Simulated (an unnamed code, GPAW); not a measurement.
# YN (001), 3 units in an electric field

How does YN (001), 3 units screen a perpendicular field?

Program: GPAW 26.7.0 and the unnamed code. Level of theory: unnamed-code plane waves; layer without images along its normal, relaxation of atoms and in-plane cell, in the first sound run; inputs show where later runs differ. Results are calculated unless marked as measured.

### 1. The starting structure

The cell holds 6 atoms: 3 Y and 3 N. Its edges and angles: a = 3.451 Å, b = 3.451 Å, c = 18.880 Å, α = 90.0°, β = 90.0°, γ = 90.0°. It derives from YN (rocksalt YN). Vacuum lies along c.

Coordinates:

```xyz
6
Lattice="3.4507 0.0000 0.0000 0.0000 3.4507 0.0000 0.0000 0.0000 18.8800" Properties=species:S:1:pos:R:3
Y     1.7253    1.7253    7.0000
N     0.0000    0.0000    7.0000
Y     0.0000    0.0000    9.4400
N     1.7253    1.7253    9.4400
Y     1.7253    1.7253   11.8800
N     0.0000    0.0000   11.8800
```

### 2. Relaxing the atoms

Forces are removed first; all later runs use this geometry.

Input file input.yaml:

```yaml
crystal:
  lattice:
    - [3.45068109, 0.0, 0.0]
    - [0.0, 3.45068109, 0.0]
    - [0.0, 0.0, 18.88]
  atoms:
    - { symbol: "Y", position: [0.5, 0.5, 0.3707627119] }
    - { symbol: "N", position: [0.0, 0.0, 0.3707627119] }
    - { symbol: "Y", position: [0.0, 0.0, 0.5] }
    - { symbol: "N", position: [0.5, 0.5, 0.5] }
    - { symbol: "Y", position: [0.5, 0.5, 0.6292372881] }
    - { symbol: "N", position: [0.0, 0.0, 0.6292372881] }
  periodic: [true, true, false]
kpoints:
  mp_grid: { grid: [8, 8, 1] }
hamiltonian:
  xc: pbe
scf:
  occupations: { method: fermi_dirac, width: 0.05 }
relax:
  f_tol: 0.01
  max_steps: 90
  cell: {}
```

On the command line:

```bash
dft run input.yaml --threads 4 --pin off --max-ram 8192MiB --backend cpu --events-out ev --progress --plain --runs-dir out
```

Numbers of over 12 decimals in the logs are rounded to 6 here.

The log of the run:

```text
Warning: crystal.periodic: the lattice vector that does not repeat stood 0.000° off the slab's normal, 18.880 Å along it as the deck builds it. The run solves the slab on a vector along the normal, 33.560 Å long, with every atom where it was (on the deck's vector they left 14.00 Å outside them, and the widest stretch free of ions among them is 2.44 Å). A fractional position that the run reports is one of the run's ce [...]
crystal.periodic: the lattice vector that does not repeat stood 0.000° off the slab's normal, 18.880 Å along it as the deck builds it. The run solves the slab on a vector along the normal, 33.560 Å long, with every atom where it was (on the deck's vector they left 14.00 Å outside them, and the widest stretch free of ions among them is 2.44 Å). A fractional position that the run reports is one of the run's cell, which [...]
Engine: dft, x86_64-unknown-linux-gnu
Pseudopotentials: kind: paw
Pseudopotential: Y, paw, valence charge 11, recommended cutoff 420 eV (normal), Y.paw
Pseudopotential: N, paw, valence charge 5, recommended cutoff 420 eV (normal), N.paw
Functional definition: PBE
  parameter kappa = 0.804
  parameter beta = 0.066725
  exchange = pbe_x(kappa = kappa, mu = beta*pi^2/3)
  correlation = pbe_c(beta = beta)
Crystal: 6 atoms, lattice volume = 399.606 Å³
Basis set: ecut = 420 eV, 7765 PW (Γ), exchange–correlation on 48×48×450 points (8 copies of the dense FFT grid, shifted against one another)
Bands: 30, of which v1, the nominal top of the filled ones, is band 24 counted from 1 (23 counted from 0)
Symmetry: 16 space group operations
Space group: P4/mmm (ITA 123), of the structure as read, at distance tolerance 7.4e-5 Å
k-points: 15 of 64
Non-local potential: Y, projectors of the file, l = 0: 3, l = 1: 2, l = 2: 2, l = 3: 1
Non-local potential: N, projectors of the file, l = 0: 2, l = 1: 2, l = 2: 1
PAW form: soft (Blöchl's): semilocal exchange-correlation on the pseudo side does not see the compensation charge
PAW one-centre angular grid: Y, 590 points (default); XC on 64 Gauss nodes
PAW one-centre angular grid: N, 110 points (default); XC on 64 Gauss nodes
Initial density: superposition of atomic densities (neutral atoms: chi_scale 0, normalization atom), corrected by the library's trained network
Initial wavefunctions: pseudopotential atomic-orbital guess
Functional: x = pbe(κ = 0.804, μ = 0.219515), c = pbe(β = 0.066725)
SCF iter   1: F=—  HF=-12706.726997 eV  |F-HF|=—  |Δ(HF+E_count)|=         —  Δρ=1.09e-3  dr2=1.39e-2  ethr=1.77e-3  ⟨swp⟩=13.3  Hψ=3116  notcnv=0
preconditioner: auto → Resta (q_TF=auto, 1.916 Å⁻¹)  ε∞=1.7  [insulator: Δε(μ)=0.357 eV  Ē_g=14.840 eV  σ=0.050 eV  W_gap=0.94  n_scr=48 (ndim 8)  ℏωp=12.0 eV  f_vac=0.727  D(μ)=0.05/eV (n_scr^D=0)  ε∞_Penn≈1.7  vacuum switching on, ρ_ref=1.6e-2 e/Å³]
SCF iter   2: F=—  HF=-12706.727936 eV  |F-HF|=—  |Δ(HF+E_count)|=   9.40e-4  Δρ=8.11e-4  dr2=5.31e-3  ethr=2.89e-5  ⟨swp⟩=3.2  Hψ=1181  notcnv=0  defer=17
SCF iter   3: F=—  HF=-12706.727323 eV  |F-HF|=—  |Δ(HF+E_count)|=   6.13e-4  Δρ=3.20e-4  dr2=3.54e-4  ethr=1.11e-5  ⟨swp⟩=3.3  Hψ=792  notcnv=0  defer=17
SCF iter   4: F=—  HF=-12706.727539 eV  |F-HF|=—  |Δ(HF+E_count)|=   2.16e-4  Δρ=1.70e-4  dr2=1.15e-4  ethr=7.38e-7  ⟨swp⟩=3.1  Hψ=842  notcnv=0  defer=17
SCF iter   5: F=—  HF=-12706.727631 eV  |F-HF|=—  |Δ(HF+E_count)|=   9.15e-5  Δρ=3.74e-5  dr2=5.18e-6  ethr=2.41e-7  ⟨swp⟩=2.6  Hψ=748  notcnv=0  defer=17
SCF iter   6: F=—  HF=-12706.727626 eV  |F-HF|=—  |Δ(HF+E_count)|=   4.89e-6  Δρ=1.70e-5  dr2=1.42e-6  ethr=1.08e-8  ⟨swp⟩=3.1  Hψ=928  notcnv=0  defer=15
SCF iter   7: F=—  HF=-12706.727626 eV  |F-HF|=—  |Δ(HF+E_count)|=   4.24e-7  Δρ=1.06e-5  dr2=6.46e-7  ethr=2.96e-9  ⟨swp⟩=3.0  Hψ=733  notcnv=0  defer=15
SCF iter   8: F=-12706.727626 eV  HF=-12706.727626 eV  |F-HF|=5.72e-8  |Δ(HF+E_count)|=   1.30e-8  Δρ=2.28e-6  dr2=1.60e-8  ethr=2.08e-10  ⟨swp⟩=4.9  Hψ=2297  notcnv=0
SCF 1 converged in 8 iterations: F = -12706.727626 eV  dr2 = 1.60e-8
  greatest PAW one-centre occupation: 0.993 electrons in one spin orbital (limit 2), on the Y atom at site 2 (counted from 0), in its partial waves of l = 0
relax step   1: F+E_penalty+E_count = -12706.72762617 eV  Δ(F+E_penalty+E_count) = +0.000e0 eV  max|allowed force component| = 4.284e-1 eV/Å  Δτ_max = 0.0000 Å  P = -4.414 N/m  Ω = 399.606 Å³  fix = [c, alpha, beta]  reactions: c +0.000 N/m  (8 SCF iters, dr2 threshold 1.00e-7 eV, accepted)
Crystal: 6 atoms, lattice volume = 383.104 Å³
Basis set: ecut = 420 eV, 7521 PW (Γ), exchange–correlation on 48×48×450 points (8 copies of the dense FFT grid, shifted against one another)
Initial density: handed on by an earlier stage of this run
Initial wavefunctions: those handed on with the density
iter 1 solved again at ethr=1.68e-3 eV; its pass at ethr=3.10e-3 eV (dr2=8.06e-1 eV) is discarded
SCF iter   1: F=—  HF=-12706.923829 eV  |F-HF|=—  |Δ(HF+E_count)|=         —  Δρ=7.67e-3  dr2=8.32e-1  ethr=1.68e-3  ⟨swp⟩=2.0  Hψ=3187  notcnv=0
preconditioner: auto → Resta (q_TF=auto, 1.930 Å⁻¹)  ε∞=1.7  [insulator: Δε(μ)=0.315 eV  Ē_g=15.151 eV  σ=0.050 eV  W_gap=0.91  n_scr=40 (ndim 8)  ℏωp=12.3 eV  f_vac=0.731  D(μ)=0.07/eV (n_scr^D=0)  ε∞_Penn≈1.7  vacuum switching on, ρ_ref=1.7e-2 e/Å³]
SCF iter   2: F=—  HF=-12706.818300 eV  |F-HF|=—  |Δ(HF+E_count)|=   1.06e-1  Δρ=6.21e-3  dr2=4.09e-1  ethr=1.68e-3  ⟨swp⟩=4.4  Hψ=1286  notcnv=0  defer=13
preconditioner: auto → LDOS  [insulator: Δε(μ)=0.242 eV  Ē_g=14.655 eV  σ=0.050 eV  W_gap=0.83  n_scr=40 (ndim 8)  ℏωp=12.3 eV  f_vac=0.733  D(μ)=0.13/eV (n_scr^D=2)  ε∞_Penn≈1.7  β→1.0]
SCF iter   3: F=—  HF=-12706.747018 eV  |F-HF|=—  |Δ(HF+E_count)|=   7.13e-2  Δρ=2.15e-3  dr2=2.16e-2  ethr=8.52e-4  ⟨swp⟩=3.7  Hψ=1018  notcnv=0  defer=18
SCF iter   4: F=—  HF=-12706.744772 eV  |F-HF|=—  |Δ(HF+E_count)|=   2.25e-3  Δρ=9.85e-4  dr2=7.17e-3  ethr=4.49e-5  ⟨swp⟩=2.9  Hψ=953  notcnv=0  defer=18
SCF iter   5: F=—  HF=-12706.743280 eV  |F-HF|=—  |Δ(HF+E_count)|=   1.49e-3  Δρ=2.96e-4  dr2=2.50e-4  ethr=1.49e-5  ⟨swp⟩=2.9  Hψ=712  notcnv=0  defer=18
SCF iter   6: F=—  HF=-12706.743391 eV  |F-HF|=—  |Δ(HF+E_count)|=   1.11e-4  Δρ=1.96e-4  dr2=1.63e-4  ethr=5.21e-7  ⟨swp⟩=3.0  Hψ=974  notcnv=0  defer=18
SCF iter   7: F=—  HF=-12706.743375 eV  |F-HF|=—  |Δ(HF+E_count)|=   1.59e-5  Δρ=4.59e-5  dr2=9.84e-6  ethr=3.40e-7  ⟨swp⟩=2.7  Hψ=684  notcnv=0  defer=18
SCF iter   8: F=—  HF=-12706.743372 eV  |F-HF|=—  |Δ(HF+E_count)|=   3.02e-6  Δρ=1.72e-5  dr2=9.59e-7  ethr=2.05e-8  ⟨swp⟩=2.9  Hψ=890  notcnv=0  defer=18
SCF iter   9: F=-12706.743372 eV  HF=-12706.743372 eV  |F-HF|=7.88e-8  |Δ(HF+E_count)|=   1.50e-7  Δρ=5.47e-6  dr2=1.22e-7  ethr=1.25e-9  ⟨swp⟩=6.7  Hψ=2088  notcnv=0
SCF 2 converged in 9 iterations: F = -12706.743372 eV  dr2 = 1.22e-7
relax step   2: F+E_penalty+E_count = -12706.74337213 eV  Δ(F+E_penalty+E_count) = -1.575e-2 eV  max|allowed force component| = 4.971e-1 eV/Å  Δτ_max = 0.1172 Å  P = +4.187 N/m  Ω = 383.104 Å³  energy of the carried Pulay correction = +6.692e-3 eV  fix = [c, alpha, beta]  reactions: c +0.000 N/m  (9 SCF iters, dr2 threshold 6.00e-7 eV, accepted)
Crystal: 6 atoms, lattice volume = 391.024 Å³
Basis set: ecut = 420 eV, 7629 PW (Γ), exchange–correlation on 48×48×450 points (8 copies of the dense FFT grid, shifted against one another)
iter 1 solved again at ethr=5.38e-4 eV; its pass at ethr=3.10e-3 eV (dr2=2.58e-1 eV) is discarded
SCF iter   1: F=—  HF=-12706.848462 eV  |F-HF|=—  |Δ(HF+E_count)|=         —  Δρ=3.91e-3  dr2=2.57e-1  ethr=5.38e-4  ⟨swp⟩=2.0  Hψ=3022  notcnv=0
preconditioner: auto → Resta (q_TF=auto, 1.923 Å⁻¹)  ε∞=1.7  [insulator: Δε(μ)=0.372 eV  Ē_g=14.710 eV  σ=0.050 eV  W_gap=0.95  n_scr=40 (ndim 8)  ℏωp=12.2 eV  f_vac=0.728  D(μ)=0.04/eV (n_scr^D=0)  ε∞_Penn≈1.7  vacuum switching on, ρ_ref=1.6e-2 e/Å³]
SCF iter   2: F=—  HF=-12706.819531 eV  |F-HF|=—  |Δ(HF+E_count)|=   2.89e-2  Δρ=2.90e-3  dr2=1.16e-1  ethr=5.36e-4  ⟨swp⟩=4.4  Hψ=1168  notcnv=0  defer=10
preconditioner: auto → LDOS  [insulator: Δε(μ)=0.283 eV  Ē_g=14.974 eV  σ=0.050 eV  W_gap=0.88  n_scr=40 (ndim 8)  ℏωp=12.2 eV  f_vac=0.727  D(μ)=0.09/eV (n_scr^D=2)  ε∞_Penn≈1.7  β→1.0]
SCF iter   3: F=—  HF=-12706.799050 eV  |F-HF|=—  |Δ(HF+E_count)|=   2.05e-2  Δρ=1.59e-3  dr2=1.28e-2  ethr=2.41e-4  ⟨swp⟩=3.9  Hψ=1026  notcnv=0  defer=19
SCF iter   4: F=—  HF=-12706.796884 eV  |F-HF|=—  |Δ(HF+E_count)|=   2.17e-3  Δρ=5.05e-4  dr2=1.26e-3  ethr=2.66e-5  ⟨swp⟩=2.8  Hψ=809  notcnv=0  defer=20
SCF iter   5: F=—  HF=-12706.796654 eV  |F-HF|=—  |Δ(HF+E_count)|=   2.30e-4  Δρ=1.50e-4  dr2=6.96e-5  ethr=2.62e-6  ⟨swp⟩=2.9  Hψ=733  notcnv=0  defer=20
SCF iter   6: F=—  HF=-12706.796733 eV  |F-HF|=—  |Δ(HF+E_count)|=   7.90e-5  Δρ=1.38e-4  dr2=1.04e-4  ethr=1.45e-7  ⟨swp⟩=3.0  Hψ=892  notcnv=0  defer=20
SCF iter   7: F=—  HF=-12706.796716 eV  |F-HF|=—  |Δ(HF+E_count)|=   1.71e-5  Δρ=1.96e-5  dr2=1.72e-6  ethr=1.45e-7  ⟨swp⟩=2.7  Hψ=654  notcnv=0  defer=20
SCF iter   8: F=-12706.796715 eV  HF=-12706.796715 eV  |F-HF|=8.77e-8  |Δ(HF+E_count)|=   6.44e-7  Δρ=7.82e-6  dr2=2.11e-7  ethr=1.25e-9  ⟨swp⟩=6.7  Hψ=2136  notcnv=0
SCF 3 converged in 8 iterations: F = -12706.796715 eV  dr2 = 2.11e-7
relax step   3: F+E_penalty+E_count = -12706.79671483 eV  Δ(F+E_penalty+E_count) = -5.334e-2 eV  max|allowed force component| = 4.676e-2 eV/Å  Δτ_max = 0.0619 Å  P = -0.185 N/m  Ω = 391.024 Å³  energy of the carried Pulay correction = +3.445e-3 eV  fix = [c, alpha, beta]  reactions: c +0.000 N/m  (8 SCF iters, dr2 threshold 6.00e-7 eV, accepted)
[...]
relax step   4: F+E_penalty+E_count = -12706.79712370 eV  Δ(F+E_penalty+E_count) = -4.089e-4 eV  max|allowed force component| = 1.327e-2 eV/Å  Δτ_max = 0.0049 Å  P = -0.023 N/m  Ω = 390.692 Å³  energy of the carried Pulay correction = +3.580e-3 eV  fix = [c, alpha, beta]  reactions: c +0.000 N/m  (7 SCF iters, dr2 threshold 1.37e-7 eV, accepted)
[...]
relax step   5: F+E_penalty+E_count = -12706.79715249 eV  Δ(F+E_penalty+E_count) = -2.879e-5 eV  max|allowed force component| = 1.996e-3 eV/Å  Δτ_max = 0.0010 Å  P = +0.011 N/m  Ω = 390.657 Å³  energy of the carried Pulay correction = +3.594e-3 eV  fix = [c, alpha, beta]  reactions: c +0.000 N/m  (6 SCF iters, dr2 threshold 1.10e-8 eV, accepted)
Initial wavefunctions: pseudopotential atomic-orbital guess (no wavefunctions were taken with the density)
iter 1 solved again at ethr=1.89e-7 eV; its pass at ethr=3.10e-3 eV (dr2=9.09e-5 eV) is discarded
SCF iter   1: F=—  HF=-12706.793986 eV  |F-HF|=—  |Δ(HF+E_count)|=         —  Δρ=4.47e-5  dr2=1.21e-6  ethr=1.89e-7  ⟨swp⟩=6.1  Hψ=5135  notcnv=0
preconditioner: auto → Resta (q_TF=auto, 1.924 Å⁻¹)  ε∞=1.7  [insulator: Δε(μ)=0.338 eV  Ē_g=14.872 eV  σ=0.050 eV  W_gap=0.93  n_scr=40 (ndim 8)  ℏωp=12.2 eV  f_vac=0.728  D(μ)=0.06/eV (n_scr^D=0)  ε∞_Penn≈1.7  vacuum switching on, ρ_ref=1.6e-2 e/Å³]
SCF iter   2: F=—  HF=-12706.794053 eV  |F-HF|=—  |Δ(HF+E_count)|=   6.70e-5  Δρ=2.37e-5  dr2=7.91e-7  ethr=2.52e-9  ⟨swp⟩=3.4  Hψ=1054  notcnv=0
SCF iter   3: F=—  HF=-12706.794053 eV  |F-HF|=—  |Δ(HF+E_count)|=   7.88e-7  Δρ=1.38e-5  dr2=2.88e-7  ethr=1.65e-9  ⟨swp⟩=2.3  Hψ=661  notcnv=0
SCF iter   4: F=—  HF=-12706.794054 eV  |F-HF|=—  |Δ(HF+E_count)|=   2.90e-7  Δρ=1.49e-6  dr2=5.44e-9  ethr=6.01e-10  ⟨swp⟩=2.9  Hψ=745  notcnv=0
SCF iter   5: F=—  HF=-12706.794054 eV  |F-HF|=—  |Δ(HF+E_count)|=   1.66e-9  Δρ=7.53e-7  dr2=1.07e-9  ethr=1.13e-11  ⟨swp⟩=3.1  Hψ=933  notcnv=0
SCF iter   6: F=—  HF=-12706.794054 eV  |F-HF|=—  |Δ(HF+E_count)|=  9.04e-10  Δρ=3.44e-7  dr2=9.96e-10  ethr=2.22e-12  ⟨swp⟩=3.3  Hψ=980  notcnv=0
SCF iter   7: F=-12706.794054 eV  HF=-12706.794054 eV  |F-HF|=2.67e-10  |Δ(HF+E_count)|=  3.46e-11  Δρ=9.29e-8  dr2=2.53e-11  ethr=1.00e-12  ⟨swp⟩=8.2  Hψ=3185  notcnv=0
SCF 6 converged in 7 iterations: F = -12706.794054 eV  dr2 = 2.53e-11
relax step   6: F+E_penalty+E_count = -12706.79405377 eV  Δ(F+E_penalty+E_count) = +3.099e-3 eV  max|allowed force component| = 2.074e-3 eV/Å  Δτ_max = 0.0000 Å  P = -0.044 N/m  Ω = 390.657 Å³  fix = [c, alpha, beta]  reactions: c +0.000 N/m  stress off target by 4.43e-2 N/m on what of the cell is left free  SCF on the basis re-selected at this cell (its energy is not comparable with the rows above)  (7 SCF iters)
basis re-selected at this cell: Δ(F+E_penalty+E_count) = +3.099e-3 eV, ΔP = -0.055 N/m vs the last step (what re-selecting the basis moved, of the pressure what is left beyond the Pulay correction that the steps carried, after the strain that the cell walked since its last selection, with what the two solves' SCF thresholds leave and, on support functions, any second-order correction that the steps lacked; it is no m [...]
SCF converged after 7 iterations
Free energy (F): -12706.794054 eV
Harris-Foulkes:  -12706.794054 eV  (|F-HF|=2.67e-10)
Internal energy: -12706.793410 eV  (E = F + TS)
E sigma→0 (E₀):  -12706.793732 eV
Entropy (-TS):   -0.000644 eV (-0.107 meV/atom)
Fermi energy:    -2.841845 eV
--- Per-component energies (eV) ---
  E_band       = -876.347329
  E_kinetic    = 1309.745078
  E_local      = -110590.523490  (includes V_loc(G=0)·N_el)
  E_nonlocal   = 284.733546
  E_hartree    = 54584.096488
  E_xc         = -705.575405
  E_vxc        = -833.300285  (∫ρ·V_xc dr)
  E_paw        = -8856.340388  (= ΣΔE_a)
  E_vpaw       = -215.195959  (= ΣTr[D̂ρ^β])
  E_aug_tail   = 0.000291  (compensation charges beyond the density's cutoff)
  E_ewald      = 51267.070469
  E_smearing   = -0.000644  (= −TS)
  E_closure    = 0.000000  (closes the sum)
  Σ components = -12706.794054   (vs F -12706.794054, Δ=0.00e0)
--- Forces (eV/Å), atoms counted from 1 ---
  atom   1  Y      0.00000000     0.00000000     0.00207414
  atom   2  N      0.00000000     0.00000000     0.00065270
  atom   3  Y      0.00000000    -0.00000000     0.00000000
  atom   4  N      0.00000000     0.00000000     0.00000000
  atom   5  Y     -0.00000000     0.00000000    -0.00207414
  atom   6  N      0.00000000     0.00000000    -0.00065270
  max |Σ_I F_I| component: 2.17e-19 eV/Å
--- 2D stress c σ (N/m, compression-positive) ---
       -0.044278       0.000000       0.000000
        0.000000      -0.044278       0.000000
        0.000000       0.000000       0.000000
  P = ½ c Tr σ = -0.0443 N/m
--- Relaxed structure (5 steps of the walk, 5 accepted, 1 SCFs on fresh bases) ---
  F+E_penalty+E_count = -12706.79405377 eV   max|allowed force component| = 2.074e-3 eV/Å   (the final SCF, on the basis selected at the relaxed cell)
  cell:  # Å, volume = 390.6569 Å³
    - [3.411825, 0, 0.0]
    - [0, 3.411825, 0.0]
    - [0.0, 0.0, 33.560000]
  atoms:
    - { symbol: Y, position: [0.5, 0.5, 0.209374] }
    - { symbol: N, position: [0, 0, 0.210379] }
    - { symbol: Y, position: [0, 0, 0.281287] }
    - { symbol: N, position: [0.5, 0.5, 0.281287] }
    - { symbol: Y, position: [0.5, 0.5, 0.353200] }
    - { symbol: N, position: [0, 0, 0.352195] }
```

It took 12 s on 4 threads of Intel Xeon 6975P-C (Granite Rapids), shared host; peak memory 0.82 GiB.

Step by step:

```tsv
step	energy less that of the first step (eV)	largest force component (eV/Å)	volume (Å³)
1	0.0000	0.4284	399.61
2	-0.0157	0.4971	383.10
3	-0.0691	0.0468	391.02
4	-0.0695	0.0133	390.69
5	-0.0695	0.0020	390.66
6*	-0.0664	0.0021	390.66
```

Relaxation steps marked * repeat the geometry before them on a plane-wave basis chosen anew for their cell, so energy and pressure can jump there.

The run keeps the 16 symmetry operations that it works with, so distortions that break them were not tested.

```tsv
cell as run	before	after	change
a (Å)	3.451	3.412	-1.1 %
b (Å)	3.451	3.412	-1.1 %
```

The atoms that moved most (Å, along periodic axes as changes of fractional coordinates times the final cell, across vacuum about the mean position):

```tsv
atom	dx	dy	dz	length
N6	0.000	0.000	-0.060	0.060
N2	0.000	0.000	0.060	0.060
Y5	0.000	0.000	-0.027	0.027
Y1	0.000	0.000	0.027	0.027
```

The relaxed structure:

```cif
data_structure
_symmetry_space_group_name_H-M 'P 1'
_symmetry_Int_Tables_number 1
_cell_length_a 3.4118
_cell_length_b 3.4118
_cell_length_c 33.5600
_cell_angle_alpha 90.000
_cell_angle_beta 90.000
_cell_angle_gamma 90.000
_cell_volume 390.66
loop_
_atom_site_label
_atom_site_type_symbol
_atom_site_fract_x
_atom_site_fract_y
_atom_site_fract_z
_atom_site_occupancy
Y1 Y 0.50000 0.50000 0.20937 1
N2 N 0.00000 0.00000 0.21038 1
Y3 Y 0.00000 0.00000 0.28129 1
N4 N 0.50000 0.50000 0.28129 1
Y5 Y 0.50000 0.50000 0.35320 1
N6 N 0.00000 0.00000 0.35220 1
```

This step gave:

```yaml
free_energy: -12706.7941 eV
smearing_term_ts: 6.44e-4 eV
gap_by_band_count: 0.3379 eV
symmetry_operations: 16
```

The relaxation lowered the energy of the cell by 0.0664 eV.

(Part 1 of 2 ends here.)

[Logs are printed without paths, hosts, clocks, repeated set-up lines and the standing remarks that a program may print on its own settings, such as how far it seeks lower states.]

[Hosts, paths, dates, database ids (printed as entryN), source tags and the programs' standing remarks are cut or masked in the printed files.]
